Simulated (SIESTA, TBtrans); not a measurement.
# 1 layer of hexagonal BN between Cu(111) leads, 3.2 Å off each face: electron transport, first of a series, part 3 of 3

Aim: the trend of the conductance over a series that starts from 1 layer of hexagonal BN between Cu(111) leads, 3.2 Å off each face. The current runs along the third cell vector; the first and last atoms are layers of the leads.

SIESTA 5.4.2 and TBtrans 5.4.2; PBEsol, numerical atomic orbitals (DZP), PseudoDojo norm-conserving files converted to PSML; Green functions with half-infinite leads (the session's first sound run).

So far, transmission at the Fermi level: step 4 (T(E) at 0 V, 15 atoms, case layers 1) 0.0461; step 6 (16 atoms, case layers 2) 0.00245.

In doubt: a PseudoDojo file used here is known to give poor structures and forces (steps 4, 6, 8, 9, 10, 11, 12), which bears on pressures, cells, forces and phonons.

### 9. The junction at zero bias, 20 atoms, case layers 4

This step: PBEsol, numerical atomic orbitals (DZP), PseudoDojo norm-conserving files converted to PSML; periodic run of the junction (SIESTA 5.4.2).

System of this step: 4 layers of hexagonal BN between Cu(111) leads, 3.2 Å off each face. The cell holds 20 atoms: 12 Cu, 4 B and 4 N. Its edges and angles: a = 2.574 Å, b = 2.574 Å, c = 39.507 Å, α = 90.0°, β = 90.0°, γ = 60.0°. Regions: left electrode layer, 3 atoms (3 Cu); scattering region, 14 atoms (6 Cu, 4 B and 4 N); right electrode layer, 3 atoms (3 Cu). The structure's axis is c.

Changed here: layers 4.

DEV.fdf

```
SystemLabel DEV
NumberOfAtoms 20
NumberOfSpecies 3
%block ChemicalSpeciesLabel
  1 29 Cu
  2 5 B
  3 7 N
%endblock ChemicalSpeciesLabel
LatticeConstant 1.0 Ang
%block LatticeVectors
  2.573869 0.000000 0.000000
  1.286934 2.229036 0.000000
  0.000000 0.000000 39.507105
%endblock LatticeVectors
AtomicCoordinatesFormat Ang
%block AtomicCoordinatesAndAtomicSpecies
  0.000000 0.000000 1.050777 1
  1.286934 0.743012 3.152332 1
  2.573869 1.486024 5.253887 1
  0.000000 0.000000 7.355442 1
  1.286934 0.743012 9.456997 1
  2.573869 1.486024 11.558552 1
  2.573869 1.486024 14.758552 2
  0.000000 0.000000 14.758552 3
  0.000000 0.000000 18.088552 2
  2.573869 1.486024 18.088552 3
  2.573869 1.486024 21.418552 2
  0.000000 0.000000 21.418552 3
  0.000000 0.000000 24.748552 2
  2.573869 1.486024 24.748552 3
  0.000000 0.000000 27.948552 1
  1.286934 0.743012 30.050107 1
  2.573869 1.486024 32.151662 1
  0.000000 0.000000 34.253217 1
  1.286934 0.743012 36.354772 1
  2.573869 1.486024 38.456327 1
%endblock AtomicCoordinatesAndAtomicSpecies
XC.Functional GGA
XC.Authors PBEsol
PAO.BasisSize DZP
PAO.EnergyShift 0.01 Ry
PAO.SplitNorm 0.15
Mesh.Cutoff 300 Ry
ElectronicTemperature 300 K
Spin non-polarized
MaxSCFIterations 200
SCF.MustConverge true
SCF.DM.Tolerance 0.0001
SCF.H.Tolerance 0.001 eV
SCF.Mixer.Method Pulay
SCF.Mixer.Weight 0.05
SCF.Mixer.History 10
WriteMullikenPop 1
%block kgrid.MonkhorstPack
  10 0 0 0.0
  0 10 0 0.0
  0 0 2 0.0
%endblock kgrid.MonkhorstPack
%block TS.Elecs
  Left
  Right
%endblock TS.Elecs
%block TS.Elec.Left
  HS ELEC.TSHS
  DM-init bulk
  chemical-potential Left
  semi-inf-direction -A3
  electrode-position 1
  bulk true
  Eta 0.0001 eV
  Out-of-core true
  tbt.Out-of-core false
%endblock TS.Elec.Left
%block TS.Elec.Right
  HS ELEC.TSHS
  DM-init bulk
  chemical-potential Right
  semi-inf-direction +A3
  electrode-position end -1
  bulk true
  Eta 0.0001 eV
  Out-of-core true
  tbt.Out-of-core false
%endblock TS.Elec.Right
%block TS.ChemPots
  Left
  Right
%endblock TS.ChemPots
%block TS.ChemPot.Left
  mu V/2
  contour.eq
    begin
      C-Left
      T-Left
    end
%endblock TS.ChemPot.Left
%block TS.Contour.C-Left
  part circle
  from -130.0 eV + V/2 to -10 kT + V/2
  points 40
  method g-legendre
%endblock TS.Contour.C-Left
%block TS.Contour.T-Left
  part tail
  from prev to inf
  points 10
  method g-fermi
%endblock TS.Contour.T-Left
%block TS.ChemPot.Right
  mu -V/2
  contour.eq
    begin
      C-Right
      T-Right
    end
%endblock TS.ChemPot.Right
%block TS.Contour.C-Right
  part circle
  from -130.0 eV - V/2 to -10 kT - V/2
  points 40
  method g-legendre
%endblock TS.Contour.C-Right
%block TS.Contour.T-Right
  part tail
  from prev to inf
  points 10
  method g-fermi
%endblock TS.Contour.T-Right
TS.Elecs.Neglect.Principal true
TS.Contours.Eq.Pole 2.5 eV
%block TS.Contours.nEq
  neq
%endblock TS.Contours.nEq
%block TS.Contour.nEq.neq
  part line
  from -|V|/2 - 5 kT to |V|/2 + 5 kT
  delta 0.02 eV
  method mid-rule
%endblock TS.Contour.nEq.neq
Diag.ParallelOverK true
SaveElectrostaticPotential true
DM.UseSaveDM true
SolutionMethod diagon
TS.HS.Save true
```

Command:

```console
OMP_NUM_THREADS=1 mpirun -n 4 siesta DEV.fdf > s3.scf0.out
```

The program printed:

```text
[...]
initatomlists: Number of atoms, orbitals, and projectors:     20   332   280
siesta: k-grid: Number of k-points = 116
Attempting to read DM from file... Failed...
InitMesh: MESH = 24 x 24 x 432 = 248832
[...]
iscf     Eharris(eV)        E_KS(eV)     FreeEng(eV)     dDmax    Ef(eV) dHmax(eV)
[...]
scf:   31   -63301.766342   -63301.766342   -63301.775437  0.000044 -2.468203  0.001775
   scf:   32   -63301.766342   -63301.766342   -63301.775438  0.000032 -2.468277  0.001728
   scf:   33   -63301.766342   -63301.766342   -63301.775438  0.000051 -2.468354  0.001974
   scf:   34   -63301.766341   -63301.766342   -63301.775438  0.000038 -2.468436  0.000881
[...]
SCF Convergence by DM+H criterion
max |DM_out - DM_in|         :     0.0000383537
max |H_out - H_in|      (eV) :     0.0008805957
SCF cycle converged after 34 iterations
siesta:         Total =  -63301.766342
siesta:         Fermi =      -2.468436
Job completed
```

The job ended after 2.6 min (4 MPI ranks of Arm Neoverse V2, shared host; peak memory 0.95 GiB).

Counted from each run's Fermi level, the end layer's on-site energies lie 0.021 eV from those of the bulk electrode, a small step on average.

### 10. T(E) at 0 V, 20 atoms, case layers 4

This step: PBEsol, numerical atomic orbitals (DZP), PseudoDojo norm-conserving files converted to PSML; Hamiltonian of the periodic cell between leads' self-energies (TBtrans 5.4.2).

TBT.fdf

```
TS.Voltage 0 eV
TBT.HS DEV.TSHS
%block TBT.k
  20 0 0 0.0
  0 20 0 0.0
  0 0 1 0.0
%endblock TBT.k
%block TBT.Contour.line
  from -1.02 eV to 1.02 eV
  delta 0.04 eV
  method mid-rule
%endblock TBT.Contour.line
TBT.T.Bulk true
TBT.DOS.Gf true
TBT.T.Eig 0
TBT.Elecs.Eta 0.0001 eV
%include DEV.fdf
```

Command:

```console
OMP_NUM_THREADS=1 mpirun -n 4 tbtrans TBT.fdf > s3.tbt0.out
```

The program printed:

```text
[set-up: chosen lines alone; mixer, timer, moment and ruler lines and repeats of a warning are left out throughout]
                           *  WELCOME TO TBtrans  *
reinit: Reading from file TBT.fdf
reinit: System Label: DEV
tbt: Number of transport k-points = 202
tbt: Electronic temperature (reference)             =  300.0000 K
tbt: No applied bias
tbt:           >> Electrodes <<
tbt: >> Left
tbt:   Chemical shift                               =    0.000000 eV
tbt:   Electronic temperature                       =  300.000000 K
[...]
tbt:   Electronic temperature                       =  300.000000 K
tbt:   Electrode self-energy imaginary Eta          =  0.1000E-03 eV
ts:              >> TBtrans contour <<
 Left principal cell is perfect!
 Right principal cell is perfect!
Region (14): [A]-device
  [ 4 -- 17 ]
  [ 1 -- 3 ]
  [ 4 -- 6 ]
  [ 18 -- 20 ]
  [ 15 -- 17 ]
Region (6): [TRI] device region
tbt: [memory] sum of electrode and sparse: 6.106 MB
tbt: Estimated file size of DEV.TBT.nc: 13.176 MB
[...]
Currents (ensure entire Fermi function window):
Left -> Right, V [V] / I [A]:  0.00000     V /  0.00000     A
Left -> Right, V [V] / P [W]:  0.00000     V /  0.00000     W
```

Run time: 60 s. Hardware: 4 MPI ranks; peak memory 0.22 GiB.

One spin. Transmission against energy, zero at the Fermi level:

```csv
energy (eV),transmission
-1.000,4.7e-6
-0.920,4.8e-6
-0.800,5.0e-6
-0.720,5.1e-6
-0.600,5.2e-6
-0.520,5.3e-6
-0.440,5.6e-6
-0.320,6.1e-6
-0.240,6.5e-6
-0.160,6.8e-6
-0.040,6.6e-6
0.000,6.8e-6
0.040,6.9e-6
0.160,6.8e-6
0.240,7.4e-6
0.320,8.3e-6
0.440,9.7e-6
0.520,1.0e-5
0.600,9.5e-6
0.720,8.3e-6
0.800,9.3e-6
0.840,9.7e-6
0.920,7.9e-6
1.000,9.0e-6
```

The conductance is 6.8e-6 G0, 1.5e-4 times that of the case layers 1. Per area that is a resistance of 109 Ω µm².

### 11. The junction at zero bias, 23 atoms, case layers 5

This step: PBEsol, numerical atomic orbitals (DZP), PseudoDojo norm-conserving files converted to PSML; periodic run of the junction (SIESTA 5.4.2).

System of this step: 5 layers of hexagonal BN between Cu(111) leads, 3.2 Å off each face. The cell holds 23 atoms: 13 Cu, 5 B and 5 N. Its edges and angles: a = 2.574 Å, b = 2.574 Å, c = 44.939 Å, α = 90.0°, β = 90.0°, γ = 60.0°. Regions: left electrode layer, 3 atoms (3 Cu); scattering region, 17 atoms (7 Cu, 5 B and 5 N); right electrode layer, 3 atoms (3 Cu). The structure's axis is c.

Changed here: layers 5.

DEV.fdf, as its differences from that of step 9:

```diff
@@ -1,3 +1,3 @@
 SystemLabel DEV
-NumberOfAtoms 20
+NumberOfAtoms 23
 NumberOfSpecies 3
@@ -12,3 +12,3 @@
   1.286934 2.229036 0.000000
-  0.000000 0.000000 39.507105
+  0.000000 0.000000 44.938660
 %endblock LatticeVectors
@@ -30,8 +30,11 @@
   2.573869 1.486024 24.748552 3
-  0.000000 0.000000 27.948552 1
-  1.286934 0.743012 30.050107 1
-  2.573869 1.486024 32.151662 1
-  0.000000 0.000000 34.253217 1
-  1.286934 0.743012 36.354772 1
-  2.573869 1.486024 38.456327 1
+  2.573869 1.486024 28.078552 2
+  0.000000 0.000000 28.078552 3
+  2.573869 1.486024 31.278552 1
+  0.000000 0.000000 33.380107 1
+  1.286934 0.743012 35.481662 1
+  2.573869 1.486024 37.583217 1
+  0.000000 0.000000 39.684772 1
+  1.286934 0.743012 41.786327 1
+  2.573869 1.486024 43.887882 1
 %endblock AtomicCoordinatesAndAtomicSpecies
```

Command:

```console
OMP_NUM_THREADS=1 mpirun -n 4 siesta DEV.fdf > s4.scf0.out
```

The program printed:

```text
[...]
initatomlists: Number of atoms, orbitals, and projectors:     23   377   314
siesta: k-grid: Number of k-points = 116
Attempting to read DM from file... Failed...
InitMesh: MESH = 24 x 24 x 480 = 276480
[...]
iscf     Eharris(eV)        E_KS(eV)     FreeEng(eV)     dDmax    Ef(eV) dHmax(eV)
[...]
scf:   34   -68819.235535   -68819.235534   -68819.244637  0.000050 -2.539710  0.001703
   scf:   35   -68819.235535   -68819.235535   -68819.244637  0.000025 -2.539890  0.001724
   scf:   36   -68819.235535   -68819.235535   -68819.244637  0.000013 -2.539799  0.001069
   scf:   37   -68819.235535   -68819.235535   -68819.244637  0.000022 -2.539818  0.000673
[...]
SCF Convergence by DM+H criterion
max |DM_out - DM_in|         :     0.0000220786
max |H_out - H_in|      (eV) :     0.0006726000
SCF cycle converged after 37 iterations
siesta:         Total =  -68819.235535
siesta:         Fermi =      -2.539818
Job completed
```

It took 4 min on 4 MPI ranks; peak memory 1 GiB.

Counted from each run's Fermi level, the end layer's on-site energies lie 0.0078 eV from those of the bulk electrode, a small step on average.

### 12. T(E) at 0 V, 23 atoms, case layers 5

This step: PBEsol, numerical atomic orbitals (DZP), PseudoDojo norm-conserving files converted to PSML; Hamiltonian of the periodic cell between leads' self-energies (TBtrans 5.4.2).

TBT.fdf is that of step 10.

Command:

```console
OMP_NUM_THREADS=1 mpirun -n 4 tbtrans TBT.fdf > s4.tbt0.out
```

The program printed:

```text
[set-up: chosen lines alone; mixer, timer, moment and ruler lines and repeats of a warning are left out throughout]
                           *  WELCOME TO TBtrans  *
reinit: Reading from file TBT.fdf
reinit: System Label: DEV
tbt: Number of transport k-points = 202
tbt: Electronic temperature (reference)             =  300.0000 K
tbt: No applied bias
tbt:           >> Electrodes <<
tbt: >> Left
tbt:   Chemical shift                               =    0.000000 eV
tbt:   Electronic temperature                       =  300.000000 K
[...]
tbt:   Electronic temperature                       =  300.000000 K
tbt:   Electrode self-energy imaginary Eta          =  0.1000E-03 eV
ts:              >> TBtrans contour <<
 Left principal cell is perfect!
 Right principal cell is perfect!
Region (17): [A]-device
  [ 4 -- 20 ]
  [ 1 -- 3 ]
  [ 4 -- 6 ]
  [ 21 -- 23 ]
  [ 18 -- 20 ]
Region (6): [TRI] device region
tbt: [memory] sum of electrode and sparse: 6.906 MB
tbt: Estimated file size of DEV.TBT.nc: 14.945 MB
[...]
Currents (ensure entire Fermi function window):
Left -> Right, V [V] / I [A]:  0.00000     V /  0.00000     A
Left -> Right, V [V] / P [W]:  0.00000     V /  0.00000     W
```

Wall time 63 s (4 MPI ranks); peak memory 0.24 GiB.

One spin. The transmission by energy, zero at the Fermi level:

```csv
energy (eV),transmission
-1.000,2.2e-7
-0.960,2.3e-7
-0.880,2.3e-7
-0.840,2.4e-7
-0.800,2.4e-7
-0.720,2.5e-7
-0.680,2.6e-7
-0.640,2.6e-7
-0.560,2.7e-7
-0.520,2.8e-7
-0.440,3.0e-7
-0.400,3.1e-7
-0.360,3.3e-7
-0.280,3.6e-7
-0.240,3.7e-7
-0.200,5.2e-7
-0.120,4.0e-7
-0.080,3.9e-7
-0.040,4.0e-7
0.000,4.2e-7
0.040,4.3e-7
0.080,4.3e-7
0.120,4.0e-7
0.160,1.5e-6
0.200,4.3e-7
0.240,4.6e-7
0.280,5.0e-7
0.320,1.9e-6
0.360,5.7e-7
0.400,6.2e-7
0.440,6.7e-7
0.520,7.6e-7
0.560,7.7e-7
0.640,4.5e-7
0.680,4.9e-7
0.720,5.3e-7
0.760,7.1e-7
0.800,6.3e-7
0.840,6.7e-7
0.880,6.7e-7
0.960,5.0e-7
1.000,5.5e-7
```

The conductance is 4.2e-7 G0, 9.0e-6 times that of the case layers 1. Per area that is a resistance of 1780 Ω µm².

### 13. The series together

The runs compared:

```csv
case,conductance (G₀)
layers 1,0.04605
layers 2,0.002444
layers 3,1.35e-4
layers 4,6.79e-6
layers 5,4.16e-7
```

The runs together. Table of transmission by energy, zero at the Fermi level:

```csv
energy (eV),layers 1,layers 2,layers 3,layers 4,layers 5
-1.000,0.0391,0.00206,1.0e-4,4.7e-6,2.2e-7
-0.840,0.0402,0.00211,1.1e-4,4.9e-6,2.4e-7
-0.720,0.0416,0.00218,1.1e-4,5.1e-6,2.5e-7
-0.560,0.0408,0.00215,1.1e-4,5.2e-6,2.7e-7
-0.440,0.0425,0.00224,1.2e-4,5.6e-6,3.0e-7
-0.280,0.0451,0.00239,1.3e-4,6.3e-6,3.6e-7
-0.160,0.0469,0.00247,1.4e-4,6.8e-6,4.0e-7
-0.120,0.0470,0.00246,1.4e-4,6.8e-6,4.0e-7
0.000,0.0461,0.00245,1.4e-4,6.8e-6,4.2e-7
0.160,0.0442,0.00240,1.3e-4,6.8e-6,1.5e-6
0.280,0.0472,0.00262,1.5e-4,7.8e-6,5.0e-7
0.440,0.0522,0.00298,1.9e-4,9.7e-6,6.7e-7
0.560,0.0564,0.00312,2.0e-4,1.0e-5,7.7e-7
0.720,0.0464,0.00269,1.6e-4,8.3e-6,5.3e-7
0.840,0.0508,0.00300,1.9e-4,9.7e-6,6.7e-7
0.880,0.0523,0.00300,1.9e-4,9.7e-6,6.7e-7
1.000,0.0471,0.00292,1.8e-4,9.0e-6,5.5e-7
```

### 14. Trend over the series

This step: conductance over a series of junctions (SIESTA post-processed).

The members are gathered to read the trend.

Conductance against layers:

```csv
layers,"conductance (G0 = 2e²/h, a cell)"
1.00,0.0460
2.00,0.00244
3.00,1.4e-4
4.00,6.8e-6
5.00,4.2e-7
```

### 15. Outcome

```json
{"conductance, layers 1": "0.0460 G₀", "conductance, layers 5": "4.2e-7 G₀"}
```

**Reading.** The conductance goes from 0.0460 to 4.2e-7 G0 as the number of layers goes from 1 to 5, falling at every step. Past the first member it decays as exp(−βx) with β = 2.90 per layer. By hand from the second and last members: ln(0.00244 / 4.2e-7) / (5 − 2) = 2.89. In the case layers 1 the junction passes 5.7 % of what the lead's channels allow. The geometry stands as built, unrelaxed. The transverse mesh and the energy step were not refined, so the conductance is not shown to be converged. The spacings between layers are typed values. Of the session's 19 records, 7 are not shown: repeated electrode runs and relaxations, cycles of the same form as earlier ones, some side tests of settings, or summaries that rest on unsound runs.

[Logs are printed without paths, hosts, clocks, repeated set-up lines and the standing remarks that a program may print on its own settings, such as how far it seeks lower states.]

[Hosts, paths, dates, database ids (printed as entryN), source tags and the programs' standing remarks are cut or masked in the printed files.]

[The hand estimate by Mott's formula is printed only where it lies within 25 % of the full integral.]
